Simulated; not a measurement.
# Ba on Al(100), ontop start, 2x2 cell: photoemission fingerprints, part 5 of 5

What would XPS and UPS show for Ba on Al(100), ontop start, 2x2 cell? Spin–orbit coupling is left out of the bands throughout.

DFT, PBE, plane-wave PAW, default files, scalar-relativistic.

So far, work function, upper face (eV): step 2 (the clean face) 4.27; step 3 (relaxation) 2.32; step 4 (layer-resolved bands, DOS and potential) 2.34.

## Step 6: Density and potential on the grid

The density, the localisation function and the potential are written on the grid, to look at the bonding.

Contents of input.yaml:

```yaml
crystal:
  lattice:
    - [5.713422792, 0.0, 0.0]
    - [0.0, 5.713422792, 0.0]
    - [0.0, 0.0, 26.13]
  atoms:
    - { symbol: Ba, position: [0.2509037271, 0.0, 0.7024188304] }
    - { symbol: Al, position: [-0.0062394312, 0.0, 0.593299824] }
    - { symbol: Al, position: [0.5059151254, 0.0, 0.5930594956] }
    - { symbol: Al, position: [0.0011466008, 0.5, 0.6060081484] }
    - { symbol: Al, position: [0.4980986433, 0.5, 0.6057541745] }
    - { symbol: Al, position: [0.2498796211, 0.2561010627, 0.5197706599] }
    - { symbol: Al, position: [0.7496520445, 0.2555232697, 0.5193481226] }
    - { symbol: Al, position: [0.2498796211, 0.7438989373, 0.5197706599] }
    - { symbol: Al, position: [0.7496520445, 0.7444767303, 0.5193481226] }
    - { symbol: Al, position: [0.0, 0.0, 0.441637964] }
    - { symbol: Al, position: [0.5, 0.0, 0.441637964] }
    - { symbol: Al, position: [0.0, 0.5, 0.441637964] }
    - { symbol: Al, position: [0.5, 0.5, 0.441637964] }
    - { symbol: Al, position: [0.25, 0.25, 0.364332185] }
    - { symbol: Al, position: [0.75, 0.25, 0.364332185] }
    - { symbol: Al, position: [0.25, 0.75, 0.364332185] }
    - { symbol: Al, position: [0.75, 0.75, 0.364332185] }
    - { symbol: Al, position: [0.0, 0.0, 0.287026406] }
    - { symbol: Al, position: [0.5, 0.0, 0.287026406] }
    - { symbol: Al, position: [0.0, 0.5, 0.287026406] }
    - { symbol: Al, position: [0.5, 0.5, 0.287026406] }
kpoints:
  mp_grid: { grid: [8, 8, 1] }
scf:
  occupations: { method: fermi_dirac, width: 0.05 }
  n_extra_bands: 16
hamiltonian:
  xc: pbe
  pseudopotentials: { kind: paw }
output:
  forces: true
  write_density: true
  write_potential: true
  elf: true
  volumetric_format: npy
efield:
  axis: 3
  dipole_correction: true
```

Launch:

```
$ dft run input.yaml --threads 4 --pin off --max-ram 12288MiB --backend cpu --events-out ev --progress --plain --runs-dir out
```

Numbers of over 12 decimals in the logs are rounded to 6 here.

Log:

```text
[...]
Crystal: 21 atoms, lattice volume = 852.967 Å³
Basis set: ecut = 420 eV, 16795 PW (Γ), exchange–correlation on 80×80×360 points (8 copies of the dense FFT grid, shifted against one another)
Bands: 51, of which v1, the nominal top of the filled ones, is band 35 counted from 1 (34 counted from 0)
Symmetry: 2 space group operations
[...]
k-points: 25 of 64 (time reversal used)
[...]
SCF iter   1: F=—  HF=-16696.510487 eV  |F-HF|=—  |Δ(HF+E_count)|=         —  Δρ=2.20e-3  dr2=2.31e0  ethr=1.77e-3  p=0.481 e·Å  D=1.02e-1 V/Å  ΔV_dip=-2.67 eV  dr2_dipole=1.21e0  V_vac-E_F(+/−)=1.51/4.19 eV  ⟨swp⟩=17.2  Hψ=11612  notcnv=0  defer=18
[...]
SCF iter   9: F=-16696.400923 eV  HF=-16696.400923 eV  |F-HF|=7.78e-8  |Δ(HF+E_count)|=   9.32e-8  Δρ=9.68e-7  dr2=6.92e-8  ethr=1.43e-10  p=0.358 e·Å  D=7.59e-2 V/Å  ΔV_dip=-1.98 eV  dr2_dipole=3.88e-8  V_vac-E_F(+/−)=2.34/4.33 eV  ⟨swp⟩=30.9  Hψ=12753  notcnv=0
[...]
SCF 1 converged in 9 iterations: F = -16696.400923 eV  dr2 = 6.92e-8
[...]
SCF converged after 9 iterations
Free energy (F): -16696.400923 eV
[...]
Internal energy: -16696.312442 eV  (E = F + TS)
E sigma→0 (E₀):  -16696.356682 eV
Entropy (-TS):   -0.088481 eV (-4.213 meV/atom)
Fermi energy:    1.765576 eV
Dipole field:    D = 0.076013 V/Å  (p = 0.358308 e·Å, saw-weighted, corrected)
Work function:   Φ+ = 2.3413 eV   Φ− = 4.3288 eV
[...]
--- Forces (eV/Å), atoms counted from 1 ---
  atom   1  Ba     0.00222337     0.00000000     0.06358593
  atom   2  Al     0.02174987     0.00000000    -0.07101823
  atom   3  Al    -0.02801049     0.00000000    -0.05197378
  atom   4  Al     0.00679118     0.00000000    -0.04922391
  atom   5  Al    -0.00482526     0.00000000    -0.03958915
  atom   6  Al    -0.00789595    -0.01342847     0.08804376
  atom   7  Al     0.01122269    -0.00564929     0.07419026
  atom   8  Al    -0.00789595     0.01342847     0.08804376
  atom   9  Al     0.01122269     0.00564929     0.07419026
  atom  10  Al    -0.01372397     0.00000000     0.09774340
  atom  11  Al     0.01178312     0.00000000     0.09545706
  atom  12  Al     0.03871896     0.00000000    -0.04484409
  atom  13  Al    -0.04101573     0.00000000    -0.04767759
  atom  14  Al    -0.00028118     0.03155480     0.04570006
  atom  15  Al     0.00025723     0.01450822     0.06385160
  atom  16  Al    -0.00028118    -0.03155480     0.04570006
  atom  17  Al     0.00025723    -0.01450822     0.06385160
  atom  18  Al    -0.03060089     0.00000000    -0.13546879
  atom  19  Al     0.03046789     0.00000000    -0.13628320
  atom  20  Al    -0.01338262     0.00000000    -0.11190422
  atom  21  Al     0.01321855     0.00000000    -0.11261032
  max |Σ_I F_I| component: 2.36e-4 eV/Å
--- Band table (eV; the first three rows and the last of 25) ---
  k-point 0: bands = [... 31 lower, 0.5713, 1.1962, 1.2217, 1.3945, 1.4024, 1.4637, 1.5162, 1.6774, ... 12 higher]
  k-point 1: bands = [... 31 lower, 0.9052, 0.9106, 1.1721, 1.2454, 1.3962, 1.5079, 1.9293, 2.1119, ... 12 higher]
  k-point 2: bands = [... 31 lower, 0.3068, 1.5256, 1.6191, 1.6247, 1.7601, 2.0077, 2.1289, 2.3111, ... 12 higher]
  k-point 24: bands = [... 31 lower, 1.6115, 2.1217, 2.1230, 2.1286, 2.1381, 2.6680, 2.6731, 2.6876, ... 12 higher]
```

The job ended after 37 s (4 threads of Intel Xeon 6975P-C (Granite Rapids), shared host; peak memory 1.9 GiB; 2.3 min of CPU time).

Electrostatic potential energy in the ca plane at fractional y = 0.000, with atoms of Ba and Al within 0.2 Å of it. With pseudopotentials it is smooth inside the atoms' cores, unlike the true potential.

Ten even steps from '0' (-25 eV) to '9' (5 eV), each cell a mean:
```
99986345347999863564489998888999999999999999
99988533368999974333689999999999999999999999
88888876789988988667899999999999999999999999
88889888899988998888999999999999999999999999
88888866789988987667899999999999999999999999
99988533368999974333689999999999999999999999
99986345347999863564489988888999999999999999
99986257437999863674478876677899999999999999
99987334358999974343588631125789999999999999
88888644578999987556887300002688999999999999
88889887889988998888986100000578999999999999
88889887889988998888986100000578999999999999
88888644578999987556787300002688999999999999
99987334348999973333588631126789999999999999
99986257437999863674478876678899999999999999
```
Columns run along c (16.0 Å, from fractional 0.35 to 0.96 of the cell; values clipped at the 3rd and 97th percentile), rows up along a (5.7 Å). Atoms in or near the plane, at fractional coordinates: Ba at (0.70, 0.25), Al at (0.59, 0.99), Al at (0.59, 0.51), Al at (0.44, 0.00), Al at (0.44, 0.50).

ELF in the ca plane at fractional y = 0.000, with atoms of Ba and Al within 0.2 Å of it. It is the smooth field of the valence electrons, not physical close to the nuclei.

Ten even steps from '0' (0.00) to '9' (0.86), each cell a mean:
```
33345301145323452122797300000011233221000000
54456643576444566335886310000112333221000000
66666777776555677788764310001234443221000000
77666677776666677888753211112344443221000000
66666777776555677778764310001234443221000000
54456633566444566335886310000112333221000000
33345301145323452122897310110011233221000000
32345212035323452132895235653111122211000000
43346511255434564115973479998410112211000000
55556765676555666668853797799731011111000000
66666777766666666777633871069841011111000000
66666777766666666777633871069841011111000000
55556766676555666668853798799731011111000000
43346511255434564114983479998410112211000000
32345212035323452132895224653101122211000000
```
Columns run along c (16.0 Å, from fractional 0.35 to 0.96 of the cell), rows up along a (5.7 Å). Atoms in or near the plane, at fractional coordinates: Ba at (0.70, 0.25), Al at (0.59, 0.99), Al at (0.59, 0.51), Al at (0.44, 0.00), Al at (0.44, 0.50).

Valence density in the ca plane at fractional y = 0.000, with atoms of Ba and Al within 0.2 Å of it. It is the smooth field of the valence electrons, not physical close to the nuclei.

Ten steps, logarithmic in the rise over the least value, from '0' (0.0 e/Å³) to '9' (1.3 e/Å³), each cell a mean:
```
55555544455555565445554333322110000000000000
55556655565555566555554321111100000000000000
55555666665555566665543221111100000000000000
66655666655555666665543211111000000000000000
55555666665555566665543221111100000000000000
55556655565555566555554322111100000000000000
55555544455555565445554333332110000000000000
55555544455555555445655456654311000000000000
55556554565555565555655689986421000000000000
55556666665555566666656899998632100000000000
66655666655555555665556998899742100000000000
66655666655555555665556998899742100000000000
55556666665555566666656899998632100000000000
55556554565555565555655688986421000000000000
55555543455555555444655455654211000000000000
```
Columns run along c (16.0 Å, from fractional 0.35 to 0.96 of the cell), rows up along a (5.7 Å). Atoms in or near the plane, at fractional coordinates: Ba at (0.70, 0.25), Al at (0.59, 0.99), Al at (0.59, 0.51), Al at (0.44, 0.00), Al at (0.44, 0.50).

## Step 7: Outcome

```
work function                                                   : 2.34 eV (other face 4.33 eV)
change from the clean face                                      : -1.93 eV
Al core shifts among the listed atoms, from the last listed one : -0.31 to +0.03 eV
```

In words: The Fermi level of Ba on Al(100), ontop start, 2x2 cell lies 2.34 eV (other face 4.33 eV) below the vacuum, a change of -1.93 eV from the clean face. The sign fits the charge transfer: Ba is less electronegative than the metal and gives charge to it, a dipole that lowers the barrier. Only the strongest levels a point were stored, too few to count surface states. The group slid 1.4 Å sideways from its starting site. After relaxation Ba1 stands 2.69 Å above the top layer, bonded to 2 Al atoms at 3.21 Å. The bare lower face differs from the lower face of the clean 1×1 slab by 0.04 eV, a measure of the error from mesh and slab. Core shifts: Al -0.31 to +0.03 eV. Among the sites run, the most bound Al 2p level is that of Al5 (layer 1), bonded to 8 Al; the least bound, 0.34 eV shallower, that of Al2 (layer 1), bonded to 8 Al and 1 Ba. At 21.2 eV the valence spectrum has its highest listed peak within 10.8 eV at 0.2 eV (Ba 5d*). At 1486.7 eV the valence spectrum has its highest listed peaks within 13 eV at 0.2 eV (mixed, Ba 5d* leading), 1.4 eV (Al 3s), 2.3 eV (Al 3s), 2.9 eV (Al 3s) and 3.9 eV (Al 3s), and the deeper Ba 5p line at 14.5 eV is higher still (without the spin–orbit splitting that a measurement shows). The shell named is the one with most of the intensity, cross sections included, not always the one with most states there. Spin–orbit coupling is left out, which matters for the heavy atoms here. The slab's own atoms span 8.3 Å, so bulk bands appear as a few quantum-well levels, and states of the two faces can mix. The program warns of density or levels in the vacuum in some of these runs, so vacuum levels and energy differences can be a little off.

[Logs are printed without paths, hosts, clocks, repeated set-up lines and the standing remarks that a program may print on its own settings, such as how far it seeks lower states.]

[Hosts, paths, dates, database ids (printed as entryN), source tags and the programs' standing remarks are cut or masked in the printed files.]

[Maps of the electrostatic potential energy from the program leave out the sawtooth potential of an applied field or a dipole correction, so their vacuum need not be flat; work functions include it.]
